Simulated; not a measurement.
# λ, α²F and ρ(T) of Au-Pt-Au stack of (100) layers, part 2 of 4

How good a conductor is Au-Pt-Au stack of (100) layers when only phonons scatter, and how much computing does the answer need?

DFT PBE, scalar-relativistic, plane waves, PAW; PAW set soft_1.

So far. Step 4 (Tight relaxation): Little changed from the start: no atom moved by 0.005 Å and no cell edge by 0.1 %.

### Step 5. Phonons: q 2×2×1, k 6×6×1

Couplings are defined for a stable lattice alone, so phonons come first.

Contents of input.yaml:

```yaml
crystal:
  lattice:
    - [2.7585911818, 0.0, 0.0]
    - [0.0, 2.7585911818, 0.0]
    - [0.0, 0.0, 31.6399998672]
  atoms:
    - { symbol: Au, position: [0.0, 0.0, 0.1678344847] }
    - { symbol: Pt, position: [0.5, 0.5, 0.2357774978] }
    - { symbol: Au, position: [0.0, 0.0, 0.3037205109] }
  periodic: [true, true, false]
kpoints:
  mp_grid: { grid: [6, 6, 1] }
hamiltonian:
  xc: pbe
  pseudopotentials: { kind: paw, paw: { folder: soft_1 } }
scf:
  occupations: { method: methfessel_paxton, width: 0.2 }
output:
  eigenvalues: true
phonons:
  method: dfpt
  qmesh: [2, 2, 1]
  temperatures: { t_max: 1000, t_step: 50 }
  qpath:
    path: [[0.0, 0.0, 0.0], [0.0, 0.5, 0.0], [0.5, 0.5, 0.0], [0.0, 0.0, 0.0]]
    npoints: 10
```

Launch:

```
> dft run input.yaml --threads 4 --pin off --max-ram 12288MiB --backend cpu --events-out ev --progress --plain --runs-dir out
```

Numbers of over 12 decimals in the logs are rounded to 6 here.

Log:

```text
Warning: crystal.symmetry: narrowed to the stabiliser of the run's FFT grids — unitary ops 16 → 8. A phonons.method: dfpt run fills in the rows of the dynamical matrix that it does not solve by its symmetry operations, which is exact only for operations that map its FFT grids onto themselves: filled in by any other, the frequencies could depend on the order in which like atoms are typed, or, by more than the grids' own error, on where the crystal sits among the grids' points. Excluded: 8 operations. The run can therefore solve more perturbations, solve them on more k-points, or both, and cost more. [rest of the remark cut]
[...]
Crystal: 3 atoms, lattice volume = 240.775 Å³
Basis set: ecut = 420 eV, 4789 PW (Γ), exchange–correlation on 40×40×432 points (8 copies of the dense FFT grid, shifted against one another)
Bands: 34, of which v1, the nominal top of the filled ones, is band 28 counted from 1 (27 counted from 0)
Symmetry: 16 space group operations
k-points: 10 of 36 (irreducible under 8 space group operations)
[...]
SCF iter   1: F=—  HF=-38826.968079 eV  |F-HF|=—  |Δ(HF+E_count)|=         —  Δρ=3.21e-2  dr2=3.74e0  ethr=3.10e-3  ⟨swp⟩=13.8  Hψ=2476  notcnv=0
[...]
SCF iter  12: F=-38826.134359 eV  HF=-38826.134359 eV  |F-HF|=1.53e-10  |Δ(HF+E_count)|=  3.78e-10  S|Δr|=    0.00e0  Δρ=2.91e-8  dr2=2.13e-12  ethr=1.00e-12  ⟨swp⟩=22.0  Hψ=2862  notcnv=0
SCF 1 converged in 12 iterations: F = -38826.134359 eV  dr2 = 2.13e-12
[...]
phonons: the bands overlap, so this run is a metal and interpolates without the dipole-dipole term. If the crystal is really an insulator or semiconductor, its LO-TO splitting is missing
NSCF: frozen V_eff on 10 k-points
WARN: eigensolver did not converge (k=1): 1 band(s) unlocked after 2 eigensolves, warm-restarted (20 sweeps on the last) at ethr=2.96e-12 eV (storage-precision floor; scheduled 1.00e-12 eV) (lowest unlocked band 33, counted from 0; max residual 2.53e-5 eV among the unlocked bands, 2.53e-5 eV over every band; other slots of this pass that fall short are told together in one closing line; warning suppressed until the next SCF loop or pass starts)
WARN: eigensolver did not converge in 4 slots of this pass, the one above among them; of largest residual over every band (k=1): 1 band(s) unlocked (lowest unlocked band 33, counted from 0; max residual 2.53e-5 eV among the unlocked bands, 2.53e-5 eV over every band); of lowest unlocked band (k=1): band 33
[...]
DFPT response loops at q = (0, 0, 0) (fractional): preconditioner auto → none (partly filled bands, converged f_vac=0.744); β = 0.50; Broyden in place of MSR1
[...]
SCF converged after 12 iterations
Stability not checked: this state was not tested for a lower state beside it, because cold or Methfessel-Paxton smearing, or corrected tetrahedra, fill the levels in a way that the test cannot read (fill_not_monotonic; see scf.lower_state_search)
Free energy (F): -38826.134359 eV
[...]
Internal energy: -38826.140798 eV  (E = F + TS)
E sigma→0 (E₀):  -38826.135969 eV
Entropy (-TS):   0.006439 eV (2.146 meV/atom)
Fermi energy:    -5.174646 eV
[...]
--- Band table (eV; the first three rows and the last of 10) ---
  k-point 0: bands = [... 24 lower, -6.8125, -6.7663, -6.0099, -5.4586, -5.4586, -4.9007, -3.9573, -0.2465 (-0.2653°), ... 2 higher]
  k-point 1: bands = [... 24 lower, -7.1845, -7.1795, -6.2464, -5.4032, -5.2864, -5.0075, -2.2756, 0.2483 (0.2342°), ... 2 higher]
  k-point 2: bands = [... 24 lower, -7.4461, -6.1780, -6.1476, -5.8436, -5.4403, -3.3738, -0.0922, 0.3170 (0.3170°), ... 2 higher]
  k-point 9: bands = [... 24 lower, -5.6267, -5.6263, -3.6257, -1.3633, -1.3633, 1.4578, 1.4578, 1.8603, ... 2 higher]
  ° read free of the cell's end (the report's vacuum.weakly_bound_levels)
--- Phonons (Γ-DFPT): 6 representative perturbations + reference (Σ response iterations 25) ---
  ASR residual: 2.192e-4 → 0.000e0 eV/Å²; symmetrization residual: 2.213e-5 eV/Å²
  The last average, over the group as it would stand without the narrowing to the FFT grids, took up to 5.282e-6 eV/Å² of the zone centre's force constants
  ASR residual per site (eV/Å²): 9.05e-5 2.19e-4 9.66e-5
  Γ frequencies (cm⁻¹): 0.00 0.00 0.00 37.32 37.32 70.86 70.86 81.77 137.38
--- Phonons (arbitrary-q DFPT): 3 irreducible q on the 2×2×1 mesh ---
  q = [0.0000, 0.0000, 0.0000] (star 1, of the zone-centre solve; hermiticity 4.89e-6, symmetrization 3.22e-12, taken by the last average 5.83e-7): -0.00 0.00 0.00 37.32 37.32 70.86 70.86 81.77 137.38
  q = [0.0000, -0.5000, 0.0000] (star 2, 9 solved perturbations on 16 of 36 k-point pairs; hermiticity 1.06e-5, symmetrization 5.68e-9, taken by the last average 4.20e-7): 21.82 23.63 48.98 70.88 73.10 86.57 151.76 156.70 160.73
  q = [-0.5000, -0.5000, 0.0000] (star 1, 6 solved perturbations in 78 linear systems a pass and spin channel, the states on 16 of 36 k-point pairs; hermiticity 6.97e-6, symmetrization 1.92e-9, taken by the last average 4.39e-7): 59.93 73.34 86.94 111.26 111.26 146.08 146.08 154.23 154.23
  sum rule: each row above includes the acoustic sum rule's correction from the zone centre's row sums; it moved no ω² by more than (0.55 cm⁻¹)²
  mesh force constants: q→R imaginary residual 1.41e-17; ASR residual 2.192e-4 → 0.000e0 eV/Å²; symmetrization residual 4.441e-15 eV/Å²
  interpolated dispersion: 31 rows × 9 modes
  density of states and harmonic sums: on the 22×22×1 q-mesh, interpolated from the force constants of a 2×2×1 supercell (no non-analytic term)
  largest difference from the sums on the solved wave vectors: F 7.95e-2 eV, S 1.32e-4 and C_V 5.27e-5 eV/K
  zero-point energy: 0.050906 eV/cell   skipped modes (ω ≤ 0): 14, of them read as no rigid motion or as one in doubt: 11 (1.322e-1 modes/cell left out, lowest -19.10 cm⁻¹)   left out of the sums: 1.54e-2 of the cell's modes: C_V's classical limit lies that fraction below 3 k_B per atom; for a crystal, a wire or a layer, F and S can be off by more, and a phonons.interpolated_qmesh denser along its periods is the remedy for the sampling
```

Elapsed: 97 s, on 4 threads of Arm Neoverse V1, shared host; peak memory 0.95 GiB; 6 min of CPU time.

In the SCF lines HF is the Harris–Foulkes energy and dr2 the Hartree energy of the density residual, in eV; the loop may stop once dr2 is under the threshold and the program's other checks hold. Hψ counts applications of the Hamiltonian.

This step gave:

```
share of imaginary modes in the plain interpolation between solved wavevectors : 0.0141
highest frequency, solved or plainly interpolated                              : 160.7 cm⁻¹
```

Solved on the 2×2×1 mesh alone; all other wavevectors are interpolated. Phonon branches along the path, in cm⁻¹:

```tsv
point	branch 1	branch 2	branch 3	branch 4	branch 5	branch 6	branch 7	branch 8	branch 9
Γ	0	0	0	37	37	71	71	82	137
halfway	23	24	31	54	77	98	109	129	132
X	22	24	49	71	73	87	152	157	161
halfway	57	67	78	101	101	104	147	152	152
M	60	73	87	111	111	146	146	154	154
halfway	37	50	91	92	106	107	124	125	125
Γ	0	0	0	37	37	71	71	82	137
```

The phonon branches as a text plot (rows in cm⁻¹):

```
    157 |            ************     *****
    149 |           ****************************
    142 |         *****           **  ***  *******
    134 |************                           ****       ******
    127 |       ****                **            *********
    120 |      *                  ****       *******   **
    112 |       **                **  **********       **
    105 |    **                  *****          *******  **
     97 |  **   *****          **                        *****
     90 |      *     ************      ******   *********     **
     82 |**  **   *******        ******      ***       **  ***  *
     75 |*********       ********      ******          ****   ***
     67 | *                   *********      ***           *****
     60 |  **          **        *****************       *****
     52 |    ********************                 *******
     45 | *         *       **                           *******
     37 |******   **                                ***         *
     30 |      *****      **
     22 | *    ***********                             **     **
     15 |  *****
      7 | *
      0 |*                                                      *
     -8 | *  **                                          **
    -15 |  **                                              *****
         Γ               X               M                      Γ
```

Lowest modes at the softest wavevector of the mesh. Modes at q = (0.000, 0.500, 0.000), with each element's share of the kinetic energy:

```tsv
mode	frequency (cm⁻¹)	Au %	Pt %
1	21.8	100	0
2	23.6	100	0
3	49.0	87	13
4	70.9	13	87
5	73.1	100	0
6	86.6	0	100
```

Displacements in mode 1 (21.8 cm⁻¹), the largest set to 1, in the home cell:
```
Au1 -1.00  0.00  0.00
Pt2  0.00  0.00  0.00
Au3  1.00  0.00  0.00
```

Displacements in mode 4 (70.9 cm⁻¹), the largest set to 1, in the home cell:
```
Au1  0.00  0.27  0.00
Pt2  0.00  0.00  1.00
Au3  0.00 -0.27  0.00
```

Among the solved wavevectors the lowest mode, translations apart, is 21.8 cm⁻¹, so these are real on this k mesh.

### Step 6. Electron–phonon run: q 2×2×1, k 6×6×1, scattering 12×12×1

A first run on coarse meshes.

Changes to input.yaml since step 5:

```diff
@@ -26 +26,6 @@
     npoints: 10
+  electrical_resistivity:
+    mesh: [12, 12, 1]
+    temperatures: [20.0, 50.0, 77.0, 100.0, 150.0, 200.0, 300.0, 400.0, 600.0, 800.0]
+  superconductivity: { mesh: [12, 12, 1], eliashberg_equations: false }
+  electron_occupations: "off"
```

Log:

```text
[the first part of the log is left out]
  E_hartree    = 109909.081194
  E_xc         = -661.125418
  E_vxc        = -791.689697  (∫ρ·V_xc dr)
  E_paw        = -28947.410213  (= ΣΔE_a)
  E_vpaw       = -1110.490603  (= ΣTr[D̂ρ^β])
  E_aug_tail   = 0.004355  (compensation charges beyond the density's cutoff)
  E_ewald      = 100782.295684
  E_smearing   = 0.006439  (= −TS)
  E_closure    = -0.000000  (closes the sum)
  Σ components = -38826.134359   (vs F -38826.134359, Δ=0.00e0)
--- Band table (eV; the first three rows and the last of 10) ---
  k-point 0: bands = ["-110.0707", "-110.0707", "-102.7167", "-61.3789", "-61.3789", "-61.3788", "-61.3788", "-61.3762", "-61.3749", "-56.9213", "-56.7536", "-56.7536", "-13.6011", "-12.0632", "-11.3401", "-11.0026", "-10.7640", "-9.3012", "-8.6831", "-8.0293", "-8.0293", "-7.8253", "-7.5459", "-7.5459", "-6.8125", "-6.7663", "-6.0099", "-5.4586", "-5.4586", "-4.9007", "-3.9573", "-0.2465 (-0.2653°)", "-0.0089", "0.8908"]
  k-point 1: bands = ["-110.0687", "-110.0687", "-102.7137", "-61.4283", "-61.4281", "-61.3750", "-61.3749", "-61.3715", "-61.3708", "-56.9152", "-56.8206", "-56.7483", "-12.9487", "-11.5463", "-10.9947", "-10.4037", "-10.2497", "-9.0192", "-8.9415", "-8.4114", "-8.3097", "-7.9315", "-7.5790", "-7.5226", "-7.1845", "-7.1795", "-6.2464", "-5.4032", "-5.2864", "-5.0075", "-2.2756", "0.2483 (0.2342°)", "0.5892", "1.3841"]
  k-point 2: bands = ["-110.0647", "-110.0646", "-102.7077", "-61.5264", "-61.5258", "-61.3672", "-61.3672", "-61.3624", "-61.3620", "-56.9530", "-56.9030", "-56.7376", "-11.6628", "-11.1699", "-10.6819", "-9.4477", "-9.3080", "-9.2616", "-8.5014", "-8.2621", "-8.1021", "-7.9300", "-7.8539", "-7.7188", "-7.4461", "-6.1780", "-6.1476", "-5.8436", "-5.4403", "-3.3738", "-0.0922", "0.3170 (0.3170°)", "1.8508", "1.8592"]
  k-point 9: bands = ["-110.0546", "-110.0546", "-102.6928", "-61.5556", "-61.5556", "-61.5553", "-61.5553", "-61.3403", "-61.3400", "-56.9919", "-56.9919", "-56.8734", "-11.1594", "-10.7176", "-10.6155", "-10.4198", "-10.4198", "-9.3616", "-9.3616", "-7.6776", "-6.7068", "-6.7068", "-6.6728", "-5.7572", "-5.6267", "-5.6263", "-3.6257", "-1.3633", "-1.3633", "1.4578", "1.4578", "1.8603", "2.5248", "3.2949"]
  ° read free of the cell's end (the report's vacuum.weakly_bound_levels)
--- Phonons (Γ-DFPT): 6 representative perturbations + reference (Σ response iterations 27) ---
  ASR residual: 9.972e-5 → 0.000e0 eV/Å²; symmetrization residual: 2.577e-7 eV/Å²
  The last average, over the group as it would stand without the narrowing to the FFT grids, took up to 1.105e-7 eV/Å² of the zone centre's force constants
  ASR residual per site (eV/Å²): 1.15e-5 9.97e-5 1.13e-5
  Γ frequencies (cm⁻¹): 0.00 0.00 0.00 37.32 37.32 70.87 70.87 81.77 137.38
--- Phonons (arbitrary-q DFPT): 3 irreducible q on the 2×2×1 mesh ---
  q = [0.0000, 0.0000, 0.0000] (star 1, of the zone-centre solve; hermiticity 5.69e-8, symmetrization 3.22e-12, taken by the last average 1.22e-8): -0.00 -0.00 0.00 37.32 37.32 70.87 70.87 81.77 137.38
  q = [0.0000, -0.5000, 0.0000] (star 2, 9 solved perturbations on 16 of 36 k-point pairs; hermiticity 3.73e-8, symmetrization 2.67e-10, taken by the last average 6.99e-9): 21.82 23.63 48.98 70.88 73.10 86.57 151.76 156.70 160.73
  q = [-0.5000, -0.5000, 0.0000] (star 1, 6 solved perturbations in 78 linear systems a pass and spin channel, the states on 16 of 36 k-point pairs; hermiticity 1.23e-8, symmetrization 6.11e-11, taken by the last average 7.30e-9): 59.93 73.34 86.93 111.26 111.26 146.08 146.08 154.23 154.23
  sum rule: each row above includes the acoustic sum rule's correction from the zone centre's row sums; it moved no ω² by more than (0.37 cm⁻¹)²
  mesh force constants: q→R imaginary residual 1.41e-17; ASR residual 9.972e-5 → 0.000e0 eV/Å²; symmetrization residual 5.329e-15 eV/Å²
  interpolated dispersion: 31 rows × 9 modes
  density of states and harmonic sums: on the 22×22×1 q-mesh, interpolated from the force constants of a 2×2×1 supercell (no non-analytic term)
  largest difference from the sums on the solved wave vectors: F 7.96e-2 eV, S 1.32e-4 and C_V 5.27e-5 eV/K
  zero-point energy: 0.050906 eV/cell   skipped modes (ω ≤ 0): 14, of them read as no rigid motion or as one in doubt: 11 (1.322e-1 modes/cell left out, lowest -19.10 cm⁻¹)   left out of the sums: 1.54e-2 of the cell's modes: C_V's classical limit lies that fraction below 3 k_B per atom; for a crystal, a wire or a layer, F and S can be off by more, and a phonons.interpolated_qmesh denser along its periods is the remedy for the sampling
Error: electrical resistivity: the mode of lowest frequency at the wavevector [0.0833, 0.0833, 0.0000] is imaginary, -18.94 cm⁻¹ (written negative): every mode at the wavevectors of the force constants' own supercell is real, and this one is interpolated between them; take force constants of more repeats (phonons.supercell, under dfpt phonons.qmesh), or, with a block electrical_resistivity or superconductivity, name a file of force constants under which the crystal is stable (phonons.electron_phonon_force_constants)
The harmonic force constants that this run solved are whole in <dir>
```

Wall time 94 s (4 threads); peak memory 1 GiB.

The run ended with an error.

The program's message: “electrical resistivity: the mode of lowest frequency at the wavevector [0.0833, 0.0833, 0.0000] is imaginary, -18.94 cm⁻¹ (written negative): every mode at the wavevectors of the force constants' own …”

The run stops because a mode is imaginary on the scattering mesh, where no scattering rate is defined; denser k meshes, other smearings and, between solved wavevectors, finer q meshes show whether the instability is real.

(Continued in part 3 of 4.)

[Logs are printed without paths, hosts, clocks, repeated set-up lines and the standing remarks that a program may print on its own settings, such as how far it seeks lower states.]

[Hosts, paths, dates, database ids (printed as entryN), source tags and the programs' standing remarks are cut or masked in the printed files.]
